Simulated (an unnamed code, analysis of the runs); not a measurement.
# Conductance against length: trans-(CH=CH)1 chain with thiolate ends, between Au (111) faces with adatoms, and longer members, part 2 of 3

Aim: the decay constant of the conductance with molecular length.

unnamed code; DFT PBE, plane waves, PAW; relaxation of a junction, electrodes held but for their tips (the session's first sound run).

So far, conductance of the junction (G₀): step 3 (transmission, 80 atoms, molecule oligoene 1, thiolate ends …) 0.801.

**6. Transmission between the leads, 84 atoms, molecule oligoene 2, thiolate ends, units 2**

This step: DFT PBE, plane waves, PAW; transmission of a junction between electrodes (unnamed code).

The transmission is computed for this geometry in the same way.

File input.yaml:

```yaml
crystal:
  lattice:
    - [8.8246926292, 0.0, 0.0]
    - [4.4123463146, 7.6424079975, 0.0]
    - [0.0, 0.0, 31.1200037637]
  atoms:
    - { symbol: Au, position: [0.722222222, 0.722222222, 4.1e-09] }
    - { symbol: Au, position: [0.722222222, 0.055555556, 4.1e-09] }
    - { symbol: Au, position: [0.722222222, 0.388888889, 4.1e-09] }
    - { symbol: Au, position: [0.055555556, 0.722222222, 4.1e-09] }
    - { symbol: Au, position: [0.055555556, 0.055555556, 4.1e-09] }
    - { symbol: Au, position: [0.055555556, 0.388888889, 4.1e-09] }
    - { symbol: Au, position: [0.388888889, 0.722222222, 4.1e-09] }
    - { symbol: Au, position: [0.388888889, 0.055555556, 4.1e-09] }
[... 72 atom lines left out ...]
    - { symbol: Au, position: [0.944444444, 0.277777778, 0.9228220851] }
    - { symbol: Au, position: [0.277777778, 0.611111111, 0.9228220851] }
    - { symbol: Au, position: [0.277777778, 0.944444444, 0.9228220851] }
    - { symbol: Au, position: [0.277777778, 0.277777778, 0.9228220851] }
kpoints:
  mp_grid: { grid: [4, 4, 1] }
scf:
  occupations: { method: fermi_dirac, width: 0.1 }
hamiltonian:
  xc: pbe
output:
  transmission: { leads: [[75, 0]], e_range: [-0.7, 0.7], de: 0.035, kmesh: [4, 4] }
  dos: { projected: true, e_range: [-5, 4] }
  write_potential: true
  write_density: true
  volumetric_format: npy
```

On the command line:

```bash
$ dft run input.yaml --threads 16 --pin off --max-ram 61440MiB --backend cuda --events-out ev --progress --plain --runs-dir out --max-vram 78GiB
```

Run time: 2.7 min. Hardware: 1 × NVIDIA GB200 with 16 threads of Arm Neoverse V2, shared host; peak memory 18 GiB; 18 min of CPU time.

The conductance is 0.766 G₀. The conductance is 0.96 times that of the last run that gave one. The lead's Hamiltonian steps by 23.7 meV, which the program lets pass, though it counts in the error estimate. The largest term of the program's error estimate is 32 %, from the steps of its leads' Hamiltonians or their offsets.

**7. Landauer integrals, 84 atoms**

This step: Landauer integrals over the computed T(E), interpolated linearly between its energies (analysis of the runs above).

T(E) held rigid; rough near sharp steps of T(E). The conductance at 300 K by shift of the leads' level:

```
shift of the leads' level (eV)  conductance at 300 K (G₀)
                        -0.350                     0.0904
                        -0.300                      0.121
                        -0.250                      0.170
                        -0.200                      0.255
                        -0.150                      0.404
                        -0.100                      0.621
                        -0.050                      0.794
                         0.000                      0.758
                         0.050                      0.551
                         0.100                      0.343
                         0.150                      0.208
                         0.200                      0.132
                         0.250                     0.0946
                         0.300                     0.0764
                         0.350                     0.0608
```

The thermopower is 24.6 μV/K. The Lorenz ratio is 0.71, where the Wiedemann-Franz law gives 1. These values rest on a semilocal level alignment and on the mesh across the current. Moving the level by up to 0.1 eV either way gives -47 to 72 μV/K.

**8. Relaxation of the scattering region, 88 atoms, molecule oligoene 3, thiolate ends, units 3**

This step: DFT PBE, plane waves, PAW; relaxation of a junction, electrodes held but for their tips (unnamed code).

System of this step: trans-(CH=CH)3 chain with thiolate ends, between Au (111) faces with adatoms. The cell holds 88 atoms: 74 Au, 2 S, 6 C and 6 H. Cell: a = 8.825 Å, b = 8.825 Å, c = 33.495 Å, α = 90.0°, β = 90.0°, γ = 60.0°. Electrodes: Au (111) 3x3 face with an adatom; the apex atoms were set 12.216 Å apart; the free molecule is S/C=C/C=C/C=C/S. Regions: lower lead, 37 atoms (37 Au); bridge, 14 atoms (2 S, 6 C and 6 H); upper lead, 37 atoms (37 Au). The structure is stacked along c, and the current runs across the ab planes.

File input.yaml:

```yaml
crystal:
  lattice:
    - [8.8246926292, 0.0, 0.0]
    - [4.4123463146, 7.6424079975, 0.0]
    - [0.0, 0.0, 33.495494902]
  atoms:
    - { symbol: Au, position: [0.722222222, 0.722222222, 0.0] }
    - { symbol: Au, position: [0.722222222, 0.055555556, 0.0] }
    - { symbol: Au, position: [0.722222222, 0.388888889, 0.0] }
    - { symbol: Au, position: [0.055555556, 0.722222222, 0.0] }
    - { symbol: Au, position: [0.055555556, 0.055555556, 0.0] }
    - { symbol: Au, position: [0.055555556, 0.388888889, 0.0] }
    - { symbol: Au, position: [0.388888889, 0.722222222, 0.0] }
    - { symbol: Au, position: [0.388888889, 0.055555556, 0.0] }
[... 76 atom lines left out ...]
    - { symbol: Au, position: [0.944444444, 0.277777778, 0.928295518] }
    - { symbol: Au, position: [0.277777778, 0.611111111, 0.928295518] }
    - { symbol: Au, position: [0.277777778, 0.944444444, 0.928295518] }
    - { symbol: Au, position: [0.277777778, 0.277777778, 0.928295518] }
kpoints:
  mp_grid: { grid: [2, 2, 1] }
scf:
  occupations: { method: fermi_dirac, width: 0.1 }
hamiltonian:
  xc: pbe
relax:
  constraints:
    - { sites: [0, 1, 2, 3, 4, 5, 6, 7, 8, 9, 10, 11, 12, 13, 14, 15, 16, 17, 18, 19, 20, 21, 22, 23, 24, 25, 26, 27, 28, 29, 30, 31, 32, 33, 34, 35, 52, 53, 54, 55, 56, 57, 58, 59, 60, 61, 62, 63, 64, 65, 66, 67, 68, 69, 70, 71, 72, 73, 74, 75, 76, 77, 78, 79, 80, 81, 82, 83, 84, 85, 86, 87] }
  f_tol: 0.05
  max_steps: 35
```

Wall time 10 s (1 × NVIDIA GB200 with 16 threads); peak memory 1.9 GiB.

Step by step:

```
step  energy less that of the first step (eV)  largest force component (eV/Å)
   1                                   0.0000                          2.2586
   2                                  -0.1322                          1.2562
   3                                  -0.2734                          0.6249
   4                                  -0.2952                          0.2963
   5                                  -0.3009                          0.0301
   6                                  -0.3009                          0.0305
```

The atoms that moved most (Å):

```
atom      dx      dy      dz  length
 S38   0.156   0.019  -0.028   0.159
 S45  -0.156  -0.019   0.028   0.159
 H46   0.093   0.058   0.062   0.126
 H51  -0.093  -0.058  -0.062   0.126
Au37   0.011  -0.027  -0.099   0.103
Au52  -0.011   0.027   0.099   0.103
 C39   0.073   0.034  -0.007   0.081
 C44  -0.073  -0.034   0.007   0.081
```

The largest force component on a free atom ends at 0.031 eV/Å, under the limit of 0.05. The apex atoms end 12.41 Å apart, and their nearest bridge atoms lie at 2.29 Å (Au–S) and 2.29 Å (Au–S).

**9. Transmission, 88 atoms, molecule oligoene 3, thiolate ends, units 3**

This step: DFT PBE, plane waves, PAW; transmission of a junction between electrodes (unnamed code).

File input.yaml:

```yaml
crystal:
  lattice:
    - [8.8246926292, 0.0, 0.0]
    - [4.4123463146, 7.6424079975, 0.0]
    - [0.0, 0.0, 33.495494902]
  atoms:
    - { symbol: Au, position: [0.722222222, 0.722222222, -9.0e-10] }
    - { symbol: Au, position: [0.722222222, 0.055555556, -9.0e-10] }
    - { symbol: Au, position: [0.722222222, 0.388888889, -9.0e-10] }
    - { symbol: Au, position: [0.055555556, 0.722222222, -9.0e-10] }
    - { symbol: Au, position: [0.055555556, 0.055555556, -9.0e-10] }
    - { symbol: Au, position: [0.055555556, 0.388888889, -9.0e-10] }
    - { symbol: Au, position: [0.388888889, 0.722222222, -9.0e-10] }
    - { symbol: Au, position: [0.388888889, 0.055555556, -9.0e-10] }
[... 76 atom lines left out ...]
    - { symbol: Au, position: [0.944444444, 0.277777778, 0.9282955171] }
    - { symbol: Au, position: [0.277777778, 0.611111111, 0.9282955171] }
    - { symbol: Au, position: [0.277777778, 0.944444444, 0.9282955171] }
    - { symbol: Au, position: [0.277777778, 0.277777778, 0.9282955171] }
kpoints:
  mp_grid: { grid: [4, 4, 1] }
scf:
  occupations: { method: fermi_dirac, width: 0.1 }
hamiltonian:
  xc: pbe
output:
  transmission: { leads: [[79, 0]], e_range: [-0.7, 0.7], de: 0.035, kmesh: [4, 4] }
  dos: { projected: true, e_range: [-5, 4] }
  write_potential: true
  write_density: true
  volumetric_format: npy
```

Elapsed: 2.9 min, on 1 × NVIDIA GB200 with 16 threads; peak memory 18 GiB; 21 min of CPU time.

The conductance is 0.715 G₀; the transmission at the nearest energy alone would give 0.898 G₀, so T(E) varies within the thermal window. The conductance is 0.93 times that of the last run that gave one. The lead's Hamiltonian steps by 23.0 meV, which the program lets pass, though it counts in the error estimate. The largest term of the program's error estimate is 45 %, from the steps of its leads' Hamiltonians or their offsets.

**10. Landauer integrals, 88 atoms**

This step: Landauer integrals over the computed T(E), interpolated linearly between its energies (analysis of the runs above).

The thermopower is 18.8 μV/K. The Lorenz ratio is 0.59, where the Wiedemann-Franz law gives 1. These values rest on a semilocal level alignment and on the mesh across the current. Moving the level by up to 0.1 eV either way gives -76 to 93 μV/K.

**11. Relaxation of the scattering region, 92 atoms, molecule oligoene 4, thiolate ends, units 4**

This step: DFT PBE, plane waves, PAW; relaxation of a junction, electrodes held but for their tips (unnamed code).

System of this step: trans-(CH=CH)4 chain with thiolate ends, between Au (111) faces with adatoms. The cell holds 92 atoms: 74 Au, 2 S, 8 C and 8 H. Its edges and angles: a = 8.825 Å, b = 8.825 Å, c = 35.896 Å, α = 90.0°, β = 90.0°, γ = 60.0°. Electrodes: Au (111) 3x3 face with an adatom; the apex atoms were set 14.616 Å apart; the free molecule is S/C=C/C=C/C=C/C=C/S. Regions: lower lead, 37 atoms (37 Au); bridge, 18 atoms (2 S, 8 C and 8 H); upper lead, 37 atoms (37 Au). The structure is stacked along c, and the current runs across the ab planes.

File input.yaml:

```yaml
crystal:
  lattice:
    - [8.8246926292, 0.0, 0.0]
    - [4.4123463146, 7.6424079975, 0.0]
    - [0.0, 0.0, 35.8957975127]
  atoms:
    - { symbol: Au, position: [0.722222222, 0.722222222, 0.0] }
    - { symbol: Au, position: [0.722222222, 0.055555556, 0.0] }
    - { symbol: Au, position: [0.722222222, 0.388888889, 0.0] }
    - { symbol: Au, position: [0.055555556, 0.722222222, 0.0] }
    - { symbol: Au, position: [0.055555556, 0.055555556, 0.0] }
    - { symbol: Au, position: [0.055555556, 0.388888889, 0.0] }
    - { symbol: Au, position: [0.388888889, 0.722222222, 0.0] }
    - { symbol: Au, position: [0.388888889, 0.055555556, 0.0] }
    - { symbol: Au, position: [0.388888889, 0.388888889, 0.0] }
    - { symbol: Au, position: [0.833333333, 0.833333333, 0.066909702] }
    - { symbol: Au, position: [0.833333333, 0.166666667, 0.066909702] }
    - { symbol: Au, position: [0.833333333, 0.5, 0.066909702] }
    - { symbol: Au, position: [0.166666667, 0.833333333, 0.066909702] }
    - { symbol: Au, position: [0.166666667, 0.166666667, 0.066909702] }
    - { symbol: Au, position: [0.166666667, 0.5, 0.066909702] }
    - { symbol: Au, position: [0.5, 0.833333333, 0.066909702] }
    - { symbol: Au, position: [0.5, 0.166666667, 0.066909702] }
    - { symbol: Au, position: [0.5, 0.5, 0.066909702] }
    - { symbol: Au, position: [0.944444444, 0.944444444, 0.133819404] }
    - { symbol: Au, position: [0.944444444, 0.277777778, 0.133819404] }
    - { symbol: Au, position: [0.944444444, 0.611111111, 0.133819404] }
    - { symbol: Au, position: [0.277777778, 0.944444444, 0.133819404] }
    - { symbol: Au, position: [0.277777778, 0.277777778, 0.133819404] }
    - { symbol: Au, position: [0.277777778, 0.611111111, 0.133819404] }
    - { symbol: Au, position: [0.611111111, 0.944444444, 0.133819404] }
    - { symbol: Au, position: [0.611111111, 0.277777778, 0.133819404] }
    - { symbol: Au, position: [0.611111111, 0.611111111, 0.133819404] }
    - { symbol: Au, position: [0.055555556, 0.055555556, 0.200729106] }
    - { symbol: Au, position: [0.055555556, 0.388888889, 0.200729106] }
    - { symbol: Au, position: [0.055555556, 0.722222222, 0.200729106] }
[... 56 atom lines left out ...]
    - { symbol: Au, position: [0.944444444, 0.611111111, 0.933090298] }
    - { symbol: Au, position: [0.944444444, 0.944444444, 0.933090298] }
    - { symbol: Au, position: [0.944444444, 0.277777778, 0.933090298] }
    - { symbol: Au, position: [0.277777778, 0.611111111, 0.933090298] }
    - { symbol: Au, position: [0.277777778, 0.944444444, 0.933090298] }
    - { symbol: Au, position: [0.277777778, 0.277777778, 0.933090298] }
kpoints:
  mp_grid: { grid: [2, 2, 1] }
scf:
  occupations: { method: fermi_dirac, width: 0.1 }
hamiltonian:
  xc: pbe
relax:
  constraints:
    - { sites: [0, 1, 2, 3, 4, 5, 6, 7, 8, 9, 10, 11, 12, 13, 14, 15, 16, 17, 18, 19, 20, 21, 22, 23, 24, 25, 26, 27, 28, 29, 30, 31, 32, 33, 34, 35, 56, 57, 58, 59, 60, 61, 62, 63, 64, 65, 66, 67, 68, 69, 70, 71, 72, 73, 74, 75, 76, 77, 78, 79, 80, 81, 82, 83, 84, 85, 86, 87, 88, 89, 90, 91] }
  f_tol: 0.05
  max_steps: 35
```

Wall time 11 s (1 × NVIDIA GB200 with 16 threads); peak memory 1.9 GiB.

Step by step:

```
step  energy less that of the first step (eV)  largest force component (eV/Å)
   1                                   0.0000                          2.2245
   2                                  -0.1857                          1.2816
   3                                  -0.3392                          0.6392
   4                                  -0.3640                          0.3508
   5                                  -0.3715                          0.0331
   6                                  -0.3715                          0.0337
```

The atoms that moved most (Å):

```
atom      dx      dy      dz  length
 S47  -0.161  -0.001   0.020   0.162
 S38   0.161   0.001  -0.020   0.162
 H55  -0.089  -0.059  -0.075   0.130
 H48   0.089   0.059   0.075   0.130
Au56  -0.015   0.032   0.101   0.107
Au37   0.015  -0.032  -0.101   0.107
 C46  -0.070  -0.036  -0.002   0.079
 C39   0.070   0.036   0.002   0.079
```

The largest force component on a free atom ends at 0.034 eV/Å, under the limit of 0.05. The apex atoms end 14.82 Å apart, and their nearest bridge atoms lie at 2.29 Å (Au–S) and 2.29 Å (Au–S).

**12. Transmission, 92 atoms, molecule oligoene 4, thiolate ends, units 4**

This step: DFT PBE, plane waves, PAW; transmission of a junction between electrodes (unnamed code).

File input.yaml:

```yaml
crystal:
  lattice:
    - [8.8246926292, 0.0, 0.0]
    - [4.4123463146, 7.6424079975, 0.0]
    - [0.0, 0.0, 35.8957975127]
  atoms:
    - { symbol: Au, position: [0.722222222, 0.722222222, 8.0e-10] }
    - { symbol: Au, position: [0.722222222, 0.055555556, 8.0e-10] }
    - { symbol: Au, position: [0.722222222, 0.388888889, 8.0e-10] }
    - { symbol: Au, position: [0.055555556, 0.722222222, 8.0e-10] }
    - { symbol: Au, position: [0.055555556, 0.055555556, 8.0e-10] }
    - { symbol: Au, position: [0.055555556, 0.388888889, 8.0e-10] }
    - { symbol: Au, position: [0.388888889, 0.722222222, 8.0e-10] }
    - { symbol: Au, position: [0.388888889, 0.055555556, 8.0e-10] }
    - { symbol: Au, position: [0.388888889, 0.388888889, 8.0e-10] }
    - { symbol: Au, position: [0.833333333, 0.833333333, 0.0669097028] }
    - { symbol: Au, position: [0.833333333, 0.166666667, 0.0669097028] }
    - { symbol: Au, position: [0.833333333, 0.5, 0.0669097028] }
    - { symbol: Au, position: [0.166666667, 0.833333333, 0.0669097028] }
    - { symbol: Au, position: [0.166666667, 0.166666667, 0.0669097028] }
    - { symbol: Au, position: [0.166666667, 0.5, 0.0669097028] }
    - { symbol: Au, position: [0.5, 0.833333333, 0.0669097028] }
    - { symbol: Au, position: [0.5, 0.166666667, 0.0669097028] }
    - { symbol: Au, position: [0.5, 0.5, 0.0669097028] }
    - { symbol: Au, position: [0.944444444, 0.944444444, 0.1338194048] }
    - { symbol: Au, position: [0.944444444, 0.277777778, 0.1338194048] }
    - { symbol: Au, position: [0.944444444, 0.611111111, 0.1338194048] }
    - { symbol: Au, position: [0.277777778, 0.944444444, 0.1338194048] }
    - { symbol: Au, position: [0.277777778, 0.277777778, 0.1338194048] }
    - { symbol: Au, position: [0.277777778, 0.611111111, 0.1338194048] }
    - { symbol: Au, position: [0.611111111, 0.944444444, 0.1338194048] }
    - { symbol: Au, position: [0.611111111, 0.277777778, 0.1338194048] }
    - { symbol: Au, position: [0.611111111, 0.611111111, 0.1338194048] }
    - { symbol: Au, position: [0.055555556, 0.055555556, 0.2007291073] }
    - { symbol: Au, position: [0.055555556, 0.388888889, 0.2007291073] }
    - { symbol: Au, position: [0.055555556, 0.722222222, 0.2007291073] }
[... 56 atom lines left out ...]
    - { symbol: Au, position: [0.944444444, 0.611111111, 0.9330902988] }
    - { symbol: Au, position: [0.944444444, 0.944444444, 0.9330902988] }
    - { symbol: Au, position: [0.944444444, 0.277777778, 0.9330902988] }
    - { symbol: Au, position: [0.277777778, 0.611111111, 0.9330902988] }
    - { symbol: Au, position: [0.277777778, 0.944444444, 0.9330902988] }
    - { symbol: Au, position: [0.277777778, 0.277777778, 0.9330902988] }
kpoints:
  mp_grid: { grid: [4, 4, 1] }
scf:
  occupations: { method: fermi_dirac, width: 0.1 }
hamiltonian:
  xc: pbe
output:
  transmission: { leads: [[83, 0]], e_range: [-0.7, 0.7], de: 0.035, kmesh: [4, 4] }
  dos: { projected: true, e_range: [-5, 4] }
  write_potential: true
  write_density: true
  volumetric_format: npy
```

Run time: 2.9 min. Hardware: 1 × NVIDIA GB200 with 16 threads; peak memory 19 GiB.

The transmission, one spin by energy, zero at the Fermi level:

energy (eV), transmission, one spin and a bar:
```
   -0.700      0.022 #
   -0.665      0.022 
   -0.630      0.021 
   -0.595      0.021 
   -0.560      0.021 
   -0.525      0.021 
   -0.490      0.022 
   -0.420      0.026 #
   -0.385      0.029 #
   -0.350      0.032 #
   -0.315      0.038 #
   -0.280      0.046 #
   -0.245      0.057 ##
   -0.210      0.075 ##
   -0.175      0.105 ###
   -0.140      0.158 #####
   -0.105      0.264 #########
   -0.070      0.493 #################
   -0.035      0.867 #############################
    0.000      0.888 ##############################
    0.035      0.518 #################
    0.070      0.270 #########
    0.105      0.155 #####
    0.140      0.099 ###
    0.175      0.068 ##
    0.210      0.049 #
    0.245      0.040 #
    0.280      0.035 #
    0.315      0.031 #
    0.350      0.026 #
    0.385      0.018 
    0.420      0.015 
    0.490      0.011 
    0.525      0.010 
    0.560      0.009 
    0.595      0.009 
    0.630      0.008 
    0.665      0.008 
    0.700      0.007
```

The conductance is 0.679 G₀; the transmission at the nearest energy alone would give 0.889 G₀, so T(E) varies within the thermal window. The conductance is 0.95 times that of the last run that gave one. The lead's Hamiltonian steps by 23.5 meV, which the program lets pass, though it counts in the error estimate. The largest term of the program's error estimate is 54 %, from the steps of its leads' Hamiltonians or their offsets.

(Part 2 of 3 ends here.)

[Logs are printed without paths, hosts, clocks, repeated set-up lines and the standing remarks that a program may print on its own settings, such as how far it seeks lower states.]

[Hosts, paths, dates, database ids (printed as entryN), source tags and the programs' standing remarks are cut or masked in the printed files.]
